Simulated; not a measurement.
### Slab bands of 3 layers of Tl on Ag(111)

The cell holds 11 atoms: 8 Ag and 3 Tl. Cell: a = 2.892 Å, b = 2.892 Å, c = 41.614 Å, α = 90.0°, β = 90.0°, γ = 60.0°. Vacuum lies along c.

```
method                                                                           : plane-wave DFT, PBE, built-in PAW (and 2 further levels or steps)
program                                                                          : unnamed code
settings of one run                                                              : cutoff 420 eV, 18×18×1 k-mesh, Fermi-Dirac occupations, smearing width 0.05 eV, surface 3 layers of Tl on Ag(111), PAW set soft 2
cost                                                                             : 5 runs, 22 min in all on 4 threads of Intel Xeon 6975P-C (Granite Rapids), shared host (the runs of this entry)
notes                                                                            : The program’s warnings: vacuum density over bound and xc potential rough in thin density. In a stack or overlayer this thin such levels are confined to a layer and are no surface states in the usual sense. Levels are listed where the outer two layers of both faces together hold 0.3 more of the projected weight than an even spread would give them (0.9 at most); these levels are without spin-orbit coupling; free-electron-like surface states are only partly caught by such projections, and levels that are merely confined by the slab can pass too. [rest of the remark cut]
work function, upper face                                                        : 3.50 eV
work function, lower face                                                        : 4.48 eV
largest split over 2k that stays linear in k                                     : 0.0717 eV Å
level with weight on the outer layers nearest the Fermi level at the zone centre : 0.164 eV
level with weight on the outer layers nearest the Fermi level at K               : 0.012 eV
level with weight on the outer layers nearest the Fermi level at M               : 1.58 eV
```

8 levels at the symmetry points, from 3 eV under the Fermi level to 2.0 eV over it, pass the bound for weight on the outer layers; the nearest lies at +0.01 eV at K. Atoms moved by up to 2.8 Å in the relaxation, so the end structure is to be read from its coordinates and not from the name.

[Logs are printed without paths, hosts, clocks, repeated set-up lines and the standing remarks that a program may print on its own settings, such as how far it seeks lower states.]

[Hosts, paths, dates, database ids (printed as entryN), source tags and the programs' standing remarks are cut or masked in the printed files.]

[Maps of the electrostatic potential energy from the program leave out the sawtooth potential of an applied field or a dipole correction, so their vacuum need not be flat; planar profiles and work functions include it.]
